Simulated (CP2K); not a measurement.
Acetic acid has these distinct C atoms: C1 (bonded to C and 3 H) and C2 (bonded to C and 2 O).

```xyz
8

C    -0.9587   -0.1457    0.0144
C     0.4635    0.2992   -0.1911
O     1.3443   -0.4717    0.5304
O     0.8386    1.2192   -0.8974
H    -1.6299    0.4989   -0.5585
H    -1.0759   -1.1897   -0.3054
H    -1.2128   -0.1034    1.0816
H     2.2308   -0.1069    0.3260
```

Their partial C K spectra (CP2K XAS_TDP, all-electron GAPW, PBEh(45%), aug-cc-pVDZ, TDA, GW2X-corrected core level, no relativity) are given in random order, each times the number of alike atoms.

Gaussian full width 0.5 eV, oscillator strength per eV, alike atoms added, rows of zeros left out:

| E (eV) | curve 1 | curve 2 |
| --- | --- | --- |
| 289.75 | 0.001 | 0.001 |
| 290.00 | 0.003 | 0.014 |
| 290.25 | 0.002 | 0.090 |
| 290.50 | 0.003 | 0.141 |
| 290.75 | 0.007 | 0.055 |
| 291.00 | 0.004 | 0.005 |
| 291.25 | 0.006 | 0.000 |
| 291.50 | 0.040 | 0.000 |
| 291.75 | 0.086 | 0.000 |
| 292.00 | 0.057 | 0.000 |
| 292.25 | 0.017 | 0.000 |
| 292.50 | 0.009 | 0.000 |
| 292.75 | 0.007 | 0.000 |
| 293.00 | 0.016 | 0.000 |
| 293.25 | 0.024 | 0.000 |
| 293.50 | 0.023 | 0.000 |
| 293.75 | 0.024 | 0.000 |
| 294.00 | 0.044 | 0.000 |
| 294.25 | 0.066 | 0.000 |
| 294.50 | 0.041 | 0.001 |
| 294.75 | 0.016 | 0.003 |
| 295.00 | 0.011 | 0.003 |
| 295.25 | 0.005 | 0.001 |
| 295.50 | 0.006 | 0.001 |
| 295.75 | 0.006 | 0.002 |
| 296.00 | 0.002 | 0.002 |
| 296.25 | 0.001 | 0.005 |
| 296.50 | 0.005 | 0.016 |
| 296.75 | 0.007 | 0.028 |
| 297.00 | 0.003 | 0.046 |
| 297.25 | 0.001 | 0.040 |
| 297.50 | 0.001 | 0.019 |
| 297.75 | 0.005 | 0.006 |
| 298.00 | 0.016 | 0.010 |
| 298.25 | 0.022 | 0.024 |
| 298.50 | 0.012 | 0.020 |
| 298.75 | 0.002 | 0.012 |
| 299.00 | 0.004 | 0.009 |
| 299.25 | 0.016 | 0.006 |
| 299.50 | 0.022 | 0.018 |
| 299.75 | 0.017 | 0.031 |
| 300.00 | 0.017 | 0.028 |
| 300.25 | 0.009 | 0.048 |
| 300.50 | 0.009 | 0.048 |
| 300.75 | 0.033 | 0.015 |

Question: Which curve belongs to which atom?

Curve 1: C1 (bonded to C and 3 H), leading line at 291.71 eV (f = 0.024 an atom), ionisation energy 293.02 eV, term value 1.31 eV. Curve 2: C2 (bonded to C and 2 O), leading line at 290.45 eV (f = 0.077 an atom), ionisation energy 296.96 eV, term value 6.51 eV. The leading line of an atom is its first one with 35 % of the strongest within 2.5 eV of its lowest line over the strength cut. A line lies at the core ionisation energy, which rises as an atom loses charge to its neighbours or to a π system, less the term value, which is large for a low π* or σ* orbital with weight on that atom.

The run (CP2K, core-level spectrum, PBEh(45%), all-electron, C2H4O2, 8 atoms, basis aug-cc-pVDZ) took 14 s on 2 threads of Arm Neoverse V2, shared host.

[Banner, clock and machine lines of the logs are left out without a mark of their own.]

[Logs are printed without paths, hosts, clocks, repeated set-up lines and the standing remarks that a program may print on its own settings, such as how far it seeks lower states.]

[Hosts, paths, dates, database ids (printed as entryN), source tags and the programs' standing remarks are cut or masked in the printed files.]
